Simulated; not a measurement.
# SiC/Be2C/Mg: a contact from a semiconductor to a metal, part 2 of 5

Is SiC/Be2C/Mg a contact for electrons or for holes? The semiconductor is SiC zinc blende(111), undoped, with its far face capped by hydrogen, and the metal is Mg hcp(0001), with Be2C fluorite(111) between them (whole trilayers). After relaxation the nearest pair at the metal is Mg–Be at 2.93 Å, at a slant. The common net has a side of 3.062 Å, which strains the semiconductor by -1.1 %, the layer between by +0.0 % and the metal by -4.0 %, against typed lattice constants near PBE's. The first steps treat the bulk crystals alone.

PBE DFT, plane waves, PAW files (the session's first sound run).

So far: The structure; Layer spacing of the electrode, 6 atoms, electrode SiC zinc blende(111).

## (3) Layer spacing of the electrode, 2 atoms, electrode Mg hcp(0001)

System of this step: Mg. The structure is hexagonal, space group P6_3/mmc (No. 194). Conventional cell: a = 3.062 Å, b = 3.062 Å, c = 5.336 Å, α = 90.00°, β = 90.00°, γ = 120.00°. Mg has 12 Mg at 3.06 to 3.20 Å nearest.

The electrode is held to the junction's net and relaxed along the normal; its spacing is used for the ideal lead layers.

The input, input.yaml:

```yaml
crystal:
  lattice:
    - [3.062, 0.0, 0.0]
    - [-1.531, 2.6517697864, 0.0]
    - [0.0, 0.0, 5.3357755486]
  atoms:
    - { symbol: Mg, position: [0.0, 0.0, 0.0] }
    - { symbol: Mg, position: [0.3333333333, 0.6666666667, 0.5] }
kpoints:
  mp_grid: { grid: [12, 12, 6] }
scf:
  occupations: { method: fermi_dirac, width: 0.1 }
  max_iter: 150
hamiltonian:
  xc: pbe
relax:
  f_tol: 0.01
  max_steps: 40
  cell: { fix: [a, b, angles] }
```

Run with:

```console
$ dft run input.yaml --threads 4 --pin off --max-ram 10240MiB --backend cpu --events-out ev --progress --plain --runs-dir out
```

Numbers of over 12 decimals in the logs are rounded to 6 here.

Output:

```text
[...]
Crystal: 2 atoms, lattice volume = 43.325 Å³
Basis set: ecut = 420 eV, 845 PW (Γ), exchange–correlation on 48×48×72 points (8 copies of the dense FFT grid, shifted against one another)
Bands: 14, of which v1, the nominal top of the filled ones, is band 10 counted from 1 (9 counted from 0)
Symmetry: 24 space group operations
[...]
k-points: 76 of 864
[...]
SCF iter   1: F=—  HF=-3847.564767 eV  |F-HF|=—  |Δ(HF+E_count)|=         —  Δρ=7.23e-4  dr2=2.49e-4  ethr=1.77e-3  ⟨swp⟩=5.1  Hψ=5342  notcnv=0
[...]
SCF iter   6: F=-3847.564529 eV  HF=-3847.564529 eV  |F-HF|=3.94e-9  |Δ(HF+E_count)|=   2.46e-8  Δρ=6.00e-6  dr2=1.54e-8  ethr=5.00e-10  ⟨swp⟩=4.0  Hψ=3082  notcnv=0
SCF 1 converged in 6 iterations: F = -3847.564529 eV  dr2 = 1.54e-8
[...]
relax step   1: F+E_penalty+E_count = -3847.56452864 eV  Δ(F+E_penalty+E_count) = +0.000e0 eV  max|allowed force component| = 6.708e-17 eV/Å  Δτ_max = 0.0000 Å  P = +2.705 GPa  Ω = 43.325 Å³  fix = [a, b, alpha, beta, gamma]  reactions: a +4.257, b +4.257 GPa  (6 SCF iters, dr2 threshold 1.00e-7 eV, accepted)
Crystal: 2 atoms, lattice volume = 43.158 Å³
[...]
SCF iter   3: F=-3847.564862 eV  HF=-3847.564862 eV  |F-HF|=2.68e-8  |Δ(HF+E_count)|=   1.11e-6  Δρ=1.07e-5  dr2=5.60e-8  ethr=1.00e-9  ⟨swp⟩=4.0  Hψ=4102  notcnv=0
SCF 2 converged in 3 iterations: F = -3847.564862 eV  dr2 = 5.60e-8
relax step   2: F+E_penalty+E_count = -3847.56486169 eV  Δ(F+E_penalty+E_count) = -3.331e-4 eV  max|allowed force component| = 7.401e-17 eV/Å  Δτ_max = 0.0000 Å  P = +2.849 GPa  Ω = 43.158 Å³  energy of the carried Pulay correction = +3.646e-6 eV  fix = [a, b, alpha, beta, gamma]  reactions: a +4.391, b +4.391 GPa  (3 SCF iters, dr2 threshold 2.00e-7 eV, accepted)
Crystal: 2 atoms, lattice volume = 42.920 Å³
[...]
SCF iter   4: F=-3847.565039 eV  HF=-3847.565039 eV  |F-HF|=2.06e-9  |Δ(HF+E_count)|=   6.65e-8  Δρ=2.41e-6  dr2=2.43e-9  ethr=6.83e-10  ⟨swp⟩=4.0  Hψ=3080  notcnv=0
SCF 3 converged in 4 iterations: F = -3847.565039 eV  dr2 = 2.43e-9
relax step   3: F+E_penalty+E_count = -3847.56503941 eV  Δ(F+E_penalty+E_count) = -1.777e-4 eV  max|allowed force component| = 4.857e-17 eV/Å  Δτ_max = 0.0000 Å  P = +3.059 GPa  Ω = 42.920 Å³  energy of the carried Pulay correction = +8.856e-6 eV  fix = [a, b, alpha, beta, gamma]  reactions: a +4.587, b +4.587 GPa  (4 SCF iters, dr2 threshold 1.37e-7 eV, accepted)
[...]
SCF iter   5: F=-3847.565030 eV  HF=-3847.565030 eV  |F-HF|=0.00e0  |Δ(HF+E_count)|=  3.64e-12  Δρ=3.86e-8  dr2=6.73e-13  ethr=1.00e-12  ⟨swp⟩=5.0  Hψ=3882  notcnv=0
SCF 4 converged in 5 iterations: F = -3847.565030 eV  dr2 = 6.73e-13
relax step   4: F+E_penalty+E_count = -3847.56503026 eV  Δ(F+E_penalty+E_count) = +9.149e-6 eV  max|allowed force component| = 4.626e-17 eV/Å  Δτ_max = 0.0000 Å  P = +3.059 GPa  Ω = 42.920 Å³  fix = [a, b, alpha, beta, gamma]  reactions: a +4.587, b +4.587 GPa  stress off target by 3.02e-3 GPa on what of the cell is left free  SCF on the basis re-selected at this cell (its energy is not comparable with the rows above)  (5 SCF iters)
[...]
SCF converged after 5 iterations
Free energy (F): -3847.565030 eV
[...]
Internal energy: -3847.532632 eV  (E = F + TS)
E sigma→0 (E₀):  -3847.548831 eV
Entropy (-TS):   -0.032398 eV (-16.199 meV/atom)
Fermi energy:    6.225153 eV
[...]
--- Stress (GPa, compression-positive) ---
        4.587452      -0.000000       0.000000
        0.000000       4.587452      -0.000000
        0.000000      -0.000000       0.003016
  P = ⅓ Tr σ = 3.0593 GPa (30.593 kbar)
--- Relaxed structure (3 steps of the walk, 3 accepted, 1 SCFs on fresh bases) ---
[...]
cell:  # Å, volume = 42.9201 Å³
    - [3.062000, 0, 0]
    - [-1.531000, 2.651770, 0]
    - [0, 0, 5.285908]
  atoms:
    - { symbol: Mg, position: [9.251858539620026e-18, -5.0885221963063406e-17, 0] }
    - { symbol: Mg, position: [0.333333, 0.666667, 0.500000] }
```

Run time: 2 s. Hardware: 4 threads of Arm Neoverse V1, shared host; peak memory 0.32 GiB.

The steps of the relaxation:

```tsv
step	energy less that of the first step (eV)	largest force component (eV/Å)	pressure (GPa)	volume (Å³)
1	0.0000	0.0000	2.71	43.33
2	-0.0003	0.0000	2.85	43.16
3	-0.0005	0.0000	3.06	42.92
4*	-0.0005	0.0000	3.06	42.92
```

Relaxation steps marked * repeat the geometry before them on a plane-wave basis chosen anew for their cell, so energy and pressure can jump there.

The run keeps the 24 symmetry operations that it works with, so distortions that break them were not tested.

```tsv
conventional cell, symmetrised	before	after	change
a (Å)	3.062	3.062	+0.0 %
b (Å)	3.062	3.062	+0.0 %
c (Å)	5.336	5.286	-0.9 %
volume (Å³/atom)	21.66	21.46	-0.9 %
```

The relaxed structure:

```
Mg
1.0
     3.06200    0.00000    0.00000
    -1.53100    2.65177    0.00000
     0.00000    0.00000    5.28591
Mg
2
Direct
  0.00000 0.00000 0.00000
  0.33333 0.66667 0.50000
```

This step gave:

```
free energy  : -3847.5650 eV
Fermi energy : 6.225 eV
pressure     : 3.059 GPa
```

The cell shrank by 0.9 % in volume.

## (4) Relaxing the interfaces

System of this step: SiC/Be2C/Mg. The cell holds 21 atoms: 6 C, 3 Si, 6 Be, 5 Mg and 1 H. Cell: a = 3.062 Å, b = 3.062 Å, c = 41.479 Å, α = 90.0°, β = 90.0°, γ = 120.0°. Vacuum lies along c.

The bonds at the contact set its dipole, and with it the barrier heights, so the interface is relaxed first in a short slab. The dipole correction removes the field between the unlike outer faces.

The input, input.yaml:

```yaml
crystal:
  lattice:
    - [3.062, 0.0, 0.0]
    - [-1.531, 2.6517697864, 0.0]
    - [0.0, 0.0, 41.4787060929]
  atoms:
    - { symbol: C, position: [0.0, 0.0, 0.1928700472] }
    - { symbol: Si, position: [0.33333333, 0.66666667, 0.2082325763] }
    - { symbol: C, position: [0.33333333, 0.66666667, 0.2543201639] }
    - { symbol: Si, position: [0.66666667, 0.33333333, 0.2696826931] }
    - { symbol: C, position: [0.66666667, 0.33333333, 0.3157702807] }
    - { symbol: Si, position: [0.0, 0.0, 0.3311328099] }
    - { symbol: Be, position: [0.33333333, 0.66666667, 0.3593423071] }
    - { symbol: C, position: [0.66666667, 0.33333333, 0.3744090533] }
    - { symbol: Be, position: [0.0, 0.0, 0.3894757996] }
    - { symbol: Be, position: [0.66666667, 0.33333333, 0.4196092921] }
    - { symbol: C, position: [0.0, 0.0, 0.4346760384] }
    - { symbol: Be, position: [0.33333333, 0.66666667, 0.4497427847] }
    - { symbol: Be, position: [0.0, 0.0, 0.4798762772] }
    - { symbol: C, position: [0.33333333, 0.66666667, 0.4949430234] }
    - { symbol: Be, position: [0.66666667, 0.33333333, 0.5100097697] }
    - { symbol: Mg, position: [0.0, 0.0, 0.5498521324] }
    - { symbol: Mg, position: [0.66666667, 0.33333333, 0.6141715875] }
    - { symbol: Mg, position: [0.0, 0.0, 0.6784910426] }
    - { symbol: Mg, position: [0.66666667, 0.33333333, 0.7428104977] }
    - { symbol: Mg, position: [0.0, 0.0, 0.8071299528] }
    - { symbol: H, position: [0.0, 0.0, 0.1663504157] }
kpoints:
  mp_grid: { grid: [8, 8, 1] }
scf:
  occupations: { method: fermi_dirac, width: 0.1 }
  max_iter: 150
hamiltonian:
  xc: pbe
efield:
  axis: 3
  dipole_correction: true
relax:
  f_tol: 0.04
  max_steps: 60
output:
  forces: true
```

Output:

```text
[...]
Crystal: 21 atoms, lattice volume = 336.795 Å³
Basis set: ecut = 420 eV, 6547 PW (Γ), exchange–correlation on 48×48×576 points (8 copies of the dense FFT grid, shifted against one another)
Bands: 71, of which v1, the nominal top of the filled ones, is band 50 counted from 1 (49 counted from 0)
Symmetry: 6 space group operations
[...]
k-points: 10 of 64 (time reversal used)
[...]
SCF iter   1: F=—  HF=-13601.468672 eV  |F-HF|=—  |Δ(HF+E_count)|=         —  Δρ=7.35e-3  dr2=7.80e0  ethr=1.77e-3  p=-0.065 e·Å  D=-3.49e-2 V/Å  ΔV_dip=1.45 eV  dr2_dipole=4.24e0  V_vac-E_F(+/−)=3.65/2.20 eV  ⟨swp⟩=11.9  Hψ=4582  notcnv=0  defer=28
efield: sawtooth ramp at fractional position 0.9367 (placed from the atoms, in the widest stretch of the axis that holds none; the zero of the levels goes with the place), width 0.1000; the density the first Hamiltonian is built on has a dipole p = -0.065 e·Å; the dipole correction subtracts the counter field D = -3.49e-2 V/Å, which shifts the + side's vacuum level by +1.45 eV against the − side's; the planar-averaged density in the ramp window peaks in size at 1.3e-4 e/Å³
[...]
SCF iter   2: F=—  HF=-13601.825275 eV  |F-HF|=—  |Δ(HF+E_count)|=   3.57e-1  Δρ=1.41e-2  dr2=1.31e1  ethr=1.77e-3  p=0.101 e·Å  D=5.42e-2 V/Å  ΔV_dip=-2.25 eV  dr2_dipole=1.76e0  V_vac-E_F(+/−)=3.72/5.97 eV  ⟨swp⟩=3.4  Hψ=1141  notcnv=0  defer=85
[...]
SCF iter  14: F=-13601.269856 eV  HF=-13601.269861 eV  |F-HF|=5.31e-6  |Δ(HF+E_count)|=   4.10e-6  Δρ=5.10e-5  dr2=1.64e-5  ethr=4.04e-8  p=-0.025 e·Å  D=-1.32e-2 V/Å  ΔV_dip=0.55 eV  dr2_dipole=2.19e-7  V_vac-E_F(+/−)=3.75/3.21 eV  ⟨swp⟩=3.6  Hψ=2477  notcnv=0
WARN: efield: at this solve's end the planar-averaged density reaches 5.57e-5 e/Å³ inside the ramp window [0.9126, 0.0608] (bound 1e-5 e/Å³); the window's nearer edge stands 4.38 Å from this solve's nearest atom along the axis. Its work functions, free energy, forces, stress, dipole, levels and responses can be off, and this figure does not tell by how much. A short vacuum, a low `basis.ecutwfc` or `basis.ecutrho_ratio` and negative occupations (`scf.occupations.method`) can put density there. See the manual's quickstart, § The vacuum guard
SCF 1 converged in 14 iterations: F = -13601.269856 eV  dr2 = 1.64e-5
[...]
relax step   1: F+E_penalty+E_count = -13601.26985580 eV  Δ(F+E_penalty+E_count) = +0.000e0 eV  max|allowed force component| = 4.374e0 eV/Å  Δτ_max = 0.0000 Å  (14 SCF iters, dr2 threshold 4.00e-5 eV, accepted)
[...]
SCF iter   1: F=—  HF=-13603.434395 eV  |F-HF|=—  |Δ(HF+E_count)|=         —  Δρ=1.43e-2  dr2=2.67e0  ethr=2.70e-3  p=-0.025 e·Å  D=-1.32e-2 V/Å  ΔV_dip=0.55 eV  dr2_dipole=1.70e0  V_vac-E_F(+/−)=3.85/3.30 eV  ⟨swp⟩=1.0  Hψ=3110  notcnv=0  defer=76
efield: sawtooth ramp at fractional position 0.9367 (handed on by an earlier solve), width 0.1000; the density the first Hamiltonian is built on has a dipole p = -0.025 e·Å; the dipole correction subtracts the counter field D = -1.32e-2 V/Å, which shifts the + side's vacuum level by +0.55 eV against the − side's; the planar-averaged density in the ramp window peaks in size at 5.4e-5 e/Å³
[...]
SCF iter   2: F=—  HF=-13603.231155 eV  |F-HF|=—  |Δ(HF+E_count)|=   2.03e-1  Δρ=6.61e-3  dr2=4.41e-1  ethr=2.70e-3  p=-0.020 e·Å  D=-1.05e-2 V/Å  ΔV_dip=0.44 eV  dr2_dipole=1.17e-1  V_vac-E_F(+/−)=3.78/3.34 eV  ⟨swp⟩=2.6  Hψ=1014  notcnv=0  defer=76
[...]
SCF iter   7: F=-13603.160147 eV  HF=-13603.160154 eV  |F-HF|=6.36e-6  |Δ(HF+E_count)|=   3.28e-6  Δρ=3.18e-5  dr2=8.55e-6  ethr=1.01e-7  p=-0.027 e·Å  D=-1.43e-2 V/Å  ΔV_dip=0.59 eV  dr2_dipole=2.21e-7  V_vac-E_F(+/−)=3.75/3.16 eV  ⟨swp⟩=4.0  Hψ=2371  notcnv=0
[...]
SCF 2 converged in 7 iterations: F = -13603.160147 eV  dr2 = 8.55e-6
relax step   2: F+E_penalty+E_count = -13603.16014742 eV  Δ(F+E_penalty+E_count) = -1.890e0 eV  max|allowed force component| = 3.311e0 eV/Å  Δτ_max = 0.1946 Å  (7 SCF iters, dr2 threshold 1.00e-4 eV, accepted)
[...]
SCF iter   7: F=-13604.187303 eV  HF=-13604.187354 eV  |F-HF|=5.07e-5  |Δ(HF+E_count)|=   3.21e-6  Δρ=6.44e-5  dr2=4.36e-5  ethr=1.01e-7  p=-0.022 e·Å  D=-1.20e-2 V/Å  ΔV_dip=0.50 eV  dr2_dipole=1.21e-5  V_vac-E_F(+/−)=3.76/3.26 eV  ⟨swp⟩=4.0  Hψ=2443  notcnv=0
[...]
SCF 3 converged in 7 iterations: F = -13604.187303 eV  dr2 = 4.36e-5
relax step   3: F+E_penalty+E_count = -13604.18730302 eV  Δ(F+E_penalty+E_count) = -1.027e0 eV  max|allowed force component| = 1.433e0 eV/Å  Δτ_max = 0.1946 Å  (7 SCF iters, dr2 threshold 1.00e-4 eV, accepted)
[...]
relax step   4: F+E_penalty+E_count = -13604.58785440 eV  Δ(F+E_penalty+E_count) = -4.006e-1 eV  max|allowed force component| = 6.465e-1 eV/Å  Δτ_max = 0.1949 Å  (7 SCF iters, dr2 threshold 1.00e-4 eV, accepted)
[...]
relax step   5: F+E_penalty+E_count = -13604.76677306 eV  Δ(F+E_penalty+E_count) = -1.789e-1 eV  max|allowed force component| = 3.067e-1 eV/Å  Δτ_max = 0.2000 Å  (7 SCF iters, dr2 threshold 7.83e-5 eV, accepted)
[...]
relax step   6: F+E_penalty+E_count = -13604.84920021 eV  Δ(F+E_penalty+E_count) = -8.243e-2 eV  max|allowed force component| = 1.024e-1 eV/Å  Δτ_max = 0.2000 Å  (7 SCF iters, dr2 threshold 1.92e-5 eV, accepted)
[...]
relax step   7: F+E_penalty+E_count = -13604.87667452 eV  Δ(F+E_penalty+E_count) = -2.747e-2 eV  max|allowed force component| = 8.786e-2 eV/Å  Δτ_max = 0.2000 Å  (10 SCF iters, accepted)
[...]
relax step   8: F+E_penalty+E_count = -13604.87670860 eV  Δ(F+E_penalty+E_count) = -3.407e-5 eV  max|allowed force component| = 2.030e-1 eV/Å  Δτ_max = 0.1441 Å  (9 SCF iters, accepted)
[...]
relax step   9: F+E_penalty+E_count = -13604.88252527 eV  Δ(F+E_penalty+E_count) = -5.817e-3 eV  max|allowed force component| = 6.370e-2 eV/Å  Δτ_max = 0.0394 Å  (5 SCF iters, dr2 threshold 3.03e-5 eV, accepted)
SCF iter   1: F=—  HF=-13604.884629 eV  |F-HF|=—  |Δ(HF+E_count)|=         —  Δρ=1.41e-3  dr2=7.05e-3  ethr=7.01e-5  p=-0.035 e·Å  D=-1.87e-2 V/Å  ΔV_dip=0.78 eV  dr2_dipole=6.45e-4  V_vac-E_F(+/−)=3.78/3.01 eV  ⟨swp⟩=3.7  Hψ=1498  notcnv=0  defer=105
[...]
SCF iter   8: F=-13604.883111 eV  HF=-13604.883112 eV  |F-HF|=1.31e-7  |Δ(HF+E_count)|=   4.52e-8  Δρ=1.63e-6  dr2=8.46e-8  ethr=1.01e-10  p=-0.034 e·Å  D=-1.83e-2 V/Å  ΔV_dip=0.76 eV  dr2_dipole=5.53e-8  V_vac-E_F(+/−)=3.78/3.02 eV  ⟨swp⟩=3.3  Hψ=2430  notcnv=0
[...]
SCF 10 converged in 8 iterations: F = -13604.883111 eV  dr2 = 8.46e-8
relax step  10: F+E_penalty+E_count = -13604.88311138 eV  Δ(F+E_penalty+E_count) = -5.861e-4 eV  max|allowed force component| = 1.277e-2 eV/Å  Δτ_max = 0.0246 Å  (8 SCF iters, accepted)
SCF converged after 8 iterations
Free energy (F): -13604.883111 eV
[...]
Internal energy: -13604.762452 eV  (E = F + TS)
E sigma→0 (E₀):  -13604.822781 eV
Entropy (-TS):   -0.120660 eV (-5.746 meV/atom)
Fermi energy:    4.544181 eV
Dipole field:    D = -0.018551 V/Å  (p = -0.034529 e·Å, saw-weighted, corrected)
Work function:   Φ+ = 3.7830 eV (in doubt: plateau slope 3.8e-2 eV/Å)   Φ− = 3.0193 eV
Levels:          The Fermi level and band energies are counted from a zero that moves with the ramp; work functions are not
Vacuum region:   at the solve's end the planar-averaged density reaches 3.47e-4 e/Å³ inside the ramp window [0.9126, 0.0608] (bound 1e-5 e/Å³)
[...]
--- Forces (eV/Å), atoms counted from 1 ---
  atom   1  C      0.00000000    -0.00000000     0.00311499
  atom   2  Si     0.00000000     0.00000000     0.00103655
  atom   3  C      0.00000000    -0.00000000    -0.00281378
  atom   4  Si     0.00000000     0.00000000     0.00839638
  atom   5  C      0.00000000    -0.00000000    -0.01277360
  atom   6  Si     0.00000000     0.00000000     0.00950387
  atom   7  Be    -0.00000000    -0.00000000    -0.00281937
  atom   8  C     -0.00000000     0.00000000    -0.00692374
  atom   9  Be     0.00000000     0.00000000     0.00443939
  atom  10  Be     0.00000000    -0.00000000     0.00286211
  atom  11  C      0.00000000     0.00000000     0.00022151
  atom  12  Be     0.00000000     0.00000000     0.00327860
  atom  13  Be     0.00000000    -0.00000000     0.00159923
  atom  14  C      0.00000000    -0.00000000    -0.00987491
  atom  15  Be     0.00000000     0.00000000     0.00216869
  atom  16  Mg     0.00000000    -0.00000000    -0.00188656
  atom  17  Mg     0.00000000     0.00000000     0.00631386
  atom  18  Mg     0.00000000    -0.00000000    -0.00076896
  atom  19  Mg     0.00000000     0.00000000    -0.00091623
  atom  20  Mg     0.00000000    -0.00000000    -0.00054466
  atom  21  H     -0.00000000     0.00000000    -0.00364058
  max |Σ_I F_I| component: 2.72e-5 eV/Å
--- Relaxed structure (10 steps of the walk, 10 accepted, 0 SCFs on fresh bases) ---
  F+E_penalty+E_count = -13604.88311138 eV   max|allowed force component| = 1.277e-2 eV/Å
  atoms:
    - { symbol: C, position: [4.301042324126286e-18, -2.6433881514076192e-17, 0.172442] }
    - { symbol: Si, position: [0.333333, 0.666667, 0.187020] }
    - { symbol: C, position: [0.333333, 0.666667, 0.232702] }
    - { symbol: Si, position: [0.666667, 0.333333, 0.248127] }
    - { symbol: C, position: [0.666667, 0.333333, 0.293992] }
    - { symbol: Si, position: [1.4368958058006267e-18, -2.6433881514080928e-17, 0.309055] }
    - { symbol: Be, position: [0.333333, 0.666667, 0.365384] }
    - { symbol: C, position: [0.666667, 0.333333, 0.379521] }
    - { symbol: Be, position: [4.6448654132065e-17, -2.6433881514073788e-17, 0.393318] }
    - { symbol: Be, position: [0.666667, 0.333333, 0.425245] }
    - { symbol: C, position: [4.912246446696e-17, -2.6433881514074488e-17, 0.440058] }
    - { symbol: Be, position: [0.333333, 0.666667, 0.454734] }
    - { symbol: Be, position: [5.102004224699278e-17, -2.6433881514077465e-17, 0.486351] }
    - { symbol: C, position: [0.333333, 0.666667, 0.500802] }
    - { symbol: Be, position: [0.666667, 0.333333, 0.514248] }
    - { symbol: Mg, position: [7.59790577202285e-17, -2.6433881514074195e-17, 0.570699] }
    - { symbol: Mg, position: [0.666667, 0.333333, 0.635350] }
    - { symbol: Mg, position: [7.554340674604649e-17, -2.6433881514075733e-17, 0.699087] }
    - { symbol: Mg, position: [0.666667, 0.333333, 0.762091] }
    - { symbol: Mg, position: [7.405184977546487e-17, -2.6433881514075773e-17, 0.826867] }
    - { symbol: H, position: [4.098917169825287e-18, -2.6433881514076072e-17, 0.145806] }
```

The job ended after 63 s (4 threads; peak memory 0.87 GiB; 4 min of CPU time).

Relaxation path:

```tsv
step	energy less that of the first step (eV)	largest force component (eV/Å)
1	0.0000	4.3742
2	-1.8903	3.3106
3	-2.9174	1.4329
4	-3.3180	0.6465
5	-3.4969	0.3067
6	-3.5793	0.1024
7	-3.6068	0.0879
8	-3.6069	0.2030
9	-3.6127	0.0637
10	-3.6133	0.0128
```

Forces are held to the 6 operations that the run works with; a distortion that breaks them can't arise in this run.

The atoms that moved most (Å):

```tsv
atom	dx	dy	dz	length
Si6	0.000	0.000	-0.916	0.916
C5	0.000	0.000	-0.903	0.903
C3	0.000	0.000	-0.897	0.897
Si4	0.000	0.000	-0.894	0.894
Si2	0.000	0.000	-0.880	0.880
Mg17	0.000	0.000	0.878	0.878
Mg16	0.000	0.000	0.865	0.865
Mg18	0.000	0.000	0.854	0.854
```

This step gave:

- free energy: -13604.8831 eV
- Fermi energy: 4.544 eV

The largest force component on a free atom ends at 0.013 eV/Å. At one or more of this run's solves the program warned of density in the dipole ramp over its bound, where dipole, forces and levels can be off.

[end of part 2 of 5]

[Logs are printed without paths, hosts, clocks, repeated set-up lines and the standing remarks that a program may print on its own settings, such as how far it seeks lower states.]

[Hosts, paths, dates, database ids (printed as entryN), source tags and the programs' standing remarks are cut or masked in the printed files.]
